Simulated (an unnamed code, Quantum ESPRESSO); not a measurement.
# Ag(100), 7 layers: vacuum level and surface dipole, part 3 of 6

How much energy does it take to lift an electron out of Ag(100), 7 layers, and how far do the settings matter?

Quantum ESPRESSO 7.5; plane-wave DFT, PBE, GBRV ultrasoft pseudopotentials; geometry and cross-check by the unnamed code with PAW datasets.

So far. Step 4 (Potential by pp.x): The vacuum is flat to 0.4 meV/Å, so its level is well defined. Inside the slab the curve depends on the local part of the pseudopotentials; only the vacuum level has a meaning of its own. Step 5 (Planar and running averages): Where the running mean is not flat inside, average.x's window, rounded to the grid, doesn't match the spacings there.

### 6. Density by pp.x

The density shows how far the electrons spill into the vacuum.

Input file rho.in:

```
&inputpp
  prefix = 'scf'
  outdir = './out'
  filplot = 'rho.dat'
  plot_num = 0
/
```

The run is started by

```sh
OMP_NUM_THREADS=1 mpirun -n 4 pp.x -in rho.in > rho.out
```

Log:

```text
[banner, memory and clock lines left out]
Program POST-PROC v.7.5 starts

          URL

     ./out/scf.save/

     IMPORTANT: XC functional enforced from input :
     Exchange-correlation= PBE
                           (   1   4   3   4   0   0   0)
     Any further DFT definition will be discarded
     Please, verify this is what you really want

     negative rho (up, down):  2.635E-03 0.000E+00

     Calling punch_plot, plot_num =   0
     Writing data to file  rho.dat
     Message from routine chdens:
     namelist plot not found or invalid, exiting
```

This step gave:

* electrons by integration: 133.0 e

The valence density, planar mean oscillates, so the rows of the table below give means over windows of 2.09 Å about each position, cut where the curve ends. Its maxima inside the range that stand out by 2 % of the span (Å: e/Å³): 7.9: 2.13, 10.0: 2.13, 12.1: 2.13, 14.2: 2.13, 16.2: 2.13, 18.3: 2.13, 20.4: 2.13. Its minima: 9.0: 0.247, 11.1: 0.234, 13.1: 0.265, 15.1: 0.265, 17.2: 0.234, 19.3: 0.247.

Mean over planes. The valence density, planar mean by z; means over each step:

z (Å), valence density, planar mean (e/Å³) and a bar:
```
     3.13       0.00 
     5.22       0.00 
     7.31       0.95 ##########################
     9.40       1.09 #############################
    11.49       1.07 #############################
    13.58       1.11 ##############################
    15.67       1.11 ##############################
    17.77       1.07 #############################
    19.85       1.09 #############################
    21.95       0.12 ###
    24.03       0.00 
    26.12       0.00
```

Valence density in the ca plane at fractional y = 0.000, with atoms of Ag within 0.2 Å of it. It is the smooth field of the valence electrons, not physical close to the nuclei.

Values in units of 1e0 e/Å³, 5 rows by 16 columns, each cell a mean:
```
0.1 0.2 5.6 5.5 0.2 0.2 4.7 6.4 0.2 0.1 2.6 8.2 0.4 0.0 0.0 0.0
0.2 0.2 0.6 0.6 0.2 0.2 0.5 0.7 0.2 0.2 0.4 0.9 0.1 0.0 0.0 0.0
0.2 0.2 0.2 0.2 0.2 0.2 0.2 0.2 0.2 0.2 0.2 0.2 0.1 0.0 0.0 0.0
0.1 0.2 1.7 1.6 0.2 0.2 1.4 1.9 0.2 0.1 0.8 2.5 0.2 0.0 0.0 0.0
0.1 0.2 7.0 7.0 0.2 0.2 6.2 7.7 0.2 0.1 3.7 9.9 0.5 0.0 0.0 0.0
```
Columns run along c (16.0 Å, from fractional 0.33 to 0.90 of the cell), rows up along a (2.9 Å). Atoms in or near the plane, at fractional coordinates: Ag at (0.43, 0.00), Ag at (0.57, 0.00), Ag at (0.72, 0.00).

The density integrates to 133.000 electrons, as the 133 of the input ask.

### 7. Projected density of states

projwfc.x splits the states by atom and orbital; the spilling says how much the atomic basis misses.

Input file pdos.in:

```
&projwfc
  prefix = 'scf'
  outdir = './out'
  filpdos = 'pdos'
  Emin = -1.398
  Emax = 10.602
  DeltaE = 0.1
  ngauss = 0
  degauss = 0.01
/
```

The run is started by

```sh
OMP_NUM_THREADS=1 mpirun -n 4 projwfc.x -in pdos.in > pdos.out
```

Log:

```text
[banner, memory and clock lines left out]
Program PROJWFC v.7.5 starts

          URL

     ./out/scf.save/

     IMPORTANT: XC functional enforced from input :
     Exchange-correlation= PBE
                           (   1   4   3   4   0   0   0)
     Any further DFT definition will be discarded
     Please, verify this is what you really want

     negative rho (up, down):  2.635E-03 0.000E+00

     Gaussian broadening (read from input): ngauss,degauss=   0    0.010000

     Calling projwave ....
     one sub-group per band group will be used

     linear algebra parallelized on   4 procs

  Problem Sizes
  natomwfc =           91
  nx       =           46
  nbnd     =           80
  nkstot   =           15
  npwx     =         1801
  nkb      =          126

     Atomic states used for projection
     (read from pseudopotential files):

     state #   1: atom   1 (Ag ), wfc  1 (l=0 m= 1)
     state #   2: atom   1 (Ag ), wfc  2 (l=1 m= 1)
     state #   3: atom   1 (Ag ), wfc  2 (l=1 m= 2)
     state #   4: atom   1 (Ag ), wfc  2 (l=1 m= 3)
     state #   5: atom   1 (Ag ), wfc  3 (l=2 m= 1)
     state #   6: atom   1 (Ag ), wfc  3 (l=2 m= 2)
     state #   7: atom   1 (Ag ), wfc  3 (l=2 m= 3)
     state #   8: atom   1 (Ag ), wfc  3 (l=2 m= 4)
     state #   9: atom   1 (Ag ), wfc  3 (l=2 m= 5)
     state #  10: atom   1 (Ag ), wfc  4 (l=0 m= 1)
     state #  11: atom   1 (Ag ), wfc  5 (l=1 m= 1)
     state #  12: atom   1 (Ag ), wfc  5 (l=1 m= 2)
     state #  13: atom   1 (Ag ), wfc  5 (l=1 m= 3)
     state #  14: atom   2 (Ag ), wfc  1 (l=0 m= 1)
     state #  15: atom   2 (Ag ), wfc  2 (l=1 m= 1)
     state #  16: atom   2 (Ag ), wfc  2 (l=1 m= 2)
     state #  17: atom   2 (Ag ), wfc  2 (l=1 m= 3)
     state #  18: atom   2 (Ag ), wfc  3 (l=2 m= 1)
     state #  19: atom   2 (Ag ), wfc  3 (l=2 m= 2)
     state #  20: atom   2 (Ag ), wfc  3 (l=2 m= 3)
     state #  21: atom   2 (Ag ), wfc  3 (l=2 m= 4)
     state #  22: atom   2 (Ag ), wfc  3 (l=2 m= 5)
     state #  23: atom   2 (Ag ), wfc  4 (l=0 m= 1)
     state #  24: atom   2 (Ag ), wfc  5 (l=1 m= 1)
     state #  25: atom   2 (Ag ), wfc  5 (l=1 m= 2)
     state #  26: atom   2 (Ag ), wfc  5 (l=1 m= 3)
     state #  27: atom   3 (Ag ), wfc  1 (l=0 m= 1)
     state #  28: atom   3 (Ag ), wfc  2 (l=1 m= 1)
     state #  29: atom   3 (Ag ), wfc  2 (l=1 m= 2)
     state #  30: atom   3 (Ag ), wfc  2 (l=1 m= 3)
     state #  31: atom   3 (Ag ), wfc  3 (l=2 m= 1)
     state #  32: atom   3 (Ag ), wfc  3 (l=2 m= 2)
     state #  33: atom   3 (Ag ), wfc  3 (l=2 m= 3)
     state #  34: atom   3 (Ag ), wfc  3 (l=2 m= 4)
     state #  35: atom   3 (Ag ), wfc  3 (l=2 m= 5)
     state #  36: atom   3 (Ag ), wfc  4 (l=0 m= 1)
     state #  37: atom   3 (Ag ), wfc  5 (l=1 m= 1)
     state #  38: atom   3 (Ag ), wfc  5 (l=1 m= 2)
     state #  39: atom   3 (Ag ), wfc  5 (l=1 m= 3)
     state #  40: atom   4 (Ag ), wfc  1 (l=0 m= 1)
     state #  41: atom   4 (Ag ), wfc  2 (l=1 m= 1)
     state #  42: atom   4 (Ag ), wfc  2 (l=1 m= 2)
     state #  43: atom   4 (Ag ), wfc  2 (l=1 m= 3)
     state #  44: atom   4 (Ag ), wfc  3 (l=2 m= 1)
     state #  45: atom   4 (Ag ), wfc  3 (l=2 m= 2)
     state #  46: atom   4 (Ag ), wfc  3 (l=2 m= 3)
     state #  47: atom   4 (Ag ), wfc  3 (l=2 m= 4)
     state #  48: atom   4 (Ag ), wfc  3 (l=2 m= 5)
     state #  49: atom   4 (Ag ), wfc  4 (l=0 m= 1)
     state #  50: atom   4 (Ag ), wfc  5 (l=1 m= 1)
     state #  51: atom   4 (Ag ), wfc  5 (l=1 m= 2)
     state #  52: atom   4 (Ag ), wfc  5 (l=1 m= 3)
     state #  53: atom   5 (Ag ), wfc  1 (l=0 m= 1)
     state #  54: atom   5 (Ag ), wfc  2 (l=1 m= 1)
     state #  55: atom   5 (Ag ), wfc  2 (l=1 m= 2)
     state #  56: atom   5 (Ag ), wfc  2 (l=1 m= 3)
     state #  57: atom   5 (Ag ), wfc  3 (l=2 m= 1)
     state #  58: atom   5 (Ag ), wfc  3 (l=2 m= 2)
     state #  59: atom   5 (Ag ), wfc  3 (l=2 m= 3)
     state #  60: atom   5 (Ag ), wfc  3 (l=2 m= 4)
     state #  61: atom   5 (Ag ), wfc  3 (l=2 m= 5)
     state #  62: atom   5 (Ag ), wfc  4 (l=0 m= 1)
     state #  63: atom   5 (Ag ), wfc  5 (l=1 m= 1)
     state #  64: atom   5 (Ag ), wfc  5 (l=1 m= 2)
     state #  65: atom   5 (Ag ), wfc  5 (l=1 m= 3)
     state #  66: atom   6 (Ag ), wfc  1 (l=0 m= 1)
     state #  67: atom   6 (Ag ), wfc  2 (l=1 m= 1)
     state #  68: atom   6 (Ag ), wfc  2 (l=1 m= 2)
     state #  69: atom   6 (Ag ), wfc  2 (l=1 m= 3)
     state #  70: atom   6 (Ag ), wfc  3 (l=2 m= 1)
     state #  71: atom   6 (Ag ), wfc  3 (l=2 m= 2)
     state #  72: atom   6 (Ag ), wfc  3 (l=2 m= 3)
     state #  73: atom   6 (Ag ), wfc  3 (l=2 m= 4)
     state #  74: atom   6 (Ag ), wfc  3 (l=2 m= 5)
     state #  75: atom   6 (Ag ), wfc  4 (l=0 m= 1)
     state #  76: atom   6 (Ag ), wfc  5 (l=1 m= 1)
     state #  77: atom   6 (Ag ), wfc  5 (l=1 m= 2)
     state #  78: atom   6 (Ag ), wfc  5 (l=1 m= 3)
     state #  79: atom   7 (Ag ), wfc  1 (l=0 m= 1)
     state #  80: atom   7 (Ag ), wfc  2 (l=1 m= 1)
     state #  81: atom   7 (Ag ), wfc  2 (l=1 m= 2)
     state #  82: atom   7 (Ag ), wfc  2 (l=1 m= 3)
     state #  83: atom   7 (Ag ), wfc  3 (l=2 m= 1)
     state #  84: atom   7 (Ag ), wfc  3 (l=2 m= 2)
     state #  85: atom   7 (Ag ), wfc  3 (l=2 m= 3)
     state #  86: atom   7 (Ag ), wfc  3 (l=2 m= 4)
     state #  87: atom   7 (Ag ), wfc  3 (l=2 m= 5)
     state #  88: atom   7 (Ag ), wfc  4 (l=0 m= 1)
     state #  89: atom   7 (Ag ), wfc  5 (l=1 m= 1)
     state #  90: atom   7 (Ag ), wfc  5 (l=1 m= 2)
     state #  91: atom   7 (Ag ), wfc  5 (l=1 m= 3)

[... projections of each state ...]
Lowdin Charges:

     Atom #   1: total charge =  18.9476, s =  2.4299,
     Atom #   1: total charge =  18.9476, p =  6.7383, pz=  2.1649, px=  2.2867, py=  2.2867,
     Atom #   1: total charge =  18.9476, d =  9.7794, dz2=  1.9701, dxz=  1.9574, dyz=  1.9574, dx2-y2=  1.9282, dxy=  1.9663,
     Atom #   2: total charge =  19.0349, s =  2.3349,
     Atom #   2: total charge =  19.0349, p =  6.9825, pz=  2.3510, px=  2.3158, py=  2.3158,
     Atom #   2: total charge =  19.0349, d =  9.7174, dz2=  1.9505, dxz=  1.9406, dyz=  1.9406, dx2-y2=  1.9265, dxy=  1.9591,
     Atom #   3: total charge =  18.9992, s =  2.3326,
     Atom #   3: total charge =  18.9992, p =  6.9562, pz=  2.3180, px=  2.3191, py=  2.3191,
     Atom #   3: total charge =  18.9992, d =  9.7103, dz2=  1.9560, dxz=  1.9333, dyz=  1.9333, dx2-y2=  1.9313, dxy=  1.9564,
     Atom #   4: total charge =  19.0034, s =  2.3361,
     Atom #   4: total charge =  19.0034, p =  6.9631, pz=  2.3229, px=  2.3201, py=  2.3201,
     Atom #   4: total charge =  19.0034, d =  9.7043, dz2=  1.9574, dxz=  1.9291, dyz=  1.9291, dx2-y2=  1.9325, dxy=  1.9562,
     Atom #   5: total charge =  18.9992, s =  2.3326,
     Atom #   5: total charge =  18.9992, p =  6.9562, pz=  2.3180, px=  2.3191, py=  2.3191,
     Atom #   5: total charge =  18.9992, d =  9.7103, dz2=  1.9560, dxz=  1.9333, dyz=  1.9333, dx2-y2=  1.9313, dxy=  1.9564,
     Atom #   6: total charge =  19.0349, s =  2.3349,
     Atom #   6: total charge =  19.0349, p =  6.9825, pz=  2.3510, px=  2.3158, py=  2.3158,
     Atom #   6: total charge =  19.0349, d =  9.7174, dz2=  1.9505, dxz=  1.9406, dyz=  1.9406, dx2-y2=  1.9265, dxy=  1.9591,
     Atom #   7: total charge =  18.9476, s =  2.4299,
     Atom #   7: total charge =  18.9476, p =  6.7383, pz=  2.1649, px=  2.2867, py=  2.2867,
     Atom #   7: total charge =  18.9476, d =  9.7794, dz2=  1.9701, dxz=  1.9574, dyz=  1.9574, dx2-y2=  1.9282, dxy=  1.9663,
     Spilling Parameter:   0.0003
```

This step gave:

* spilling of the projection: 3.00e-4

Projected DOS an atom over height of the atomic layer and energy from the Fermi level. Columns are the atomic layers from the bottom up.

Ten even steps from '_' (0.00 states/eV) to '@' (4.59 states/eV), each cell a mean:
```
______________
..__________..
______________
______________
______________
______________
______________
______________
______________
::::::--::::::
%%##########%%
@@****++****@@
@@++******++@@
**##########**
++**********++
++##==++==##++
::##******##::
__..::--::..__
______________
______________
______________
______________
```
Columns: height of the atomic layer (Å) from 7.88 to 20.4; rows upwards: energy from the Fermi level (eV) from -8.00 to 1.40.

The atomic orbitals miss 0.0 % of the occupied states; for empty states the projections can miss much more.

[end of part 3 of 6]

[Logs are printed without paths, hosts, clocks, repeated set-up lines and the standing remarks that a program may print on its own settings, such as how far it seeks lower states.]

[Hosts, paths, dates, database ids (printed as entryN), source tags and the programs' standing remarks are cut or masked in the printed files.]

[Maps of the electrostatic potential energy from the unnamed code leave out the sawtooth potential of an applied field or a dipole correction, so their vacuum need not be flat; planar profiles and work functions include it.]
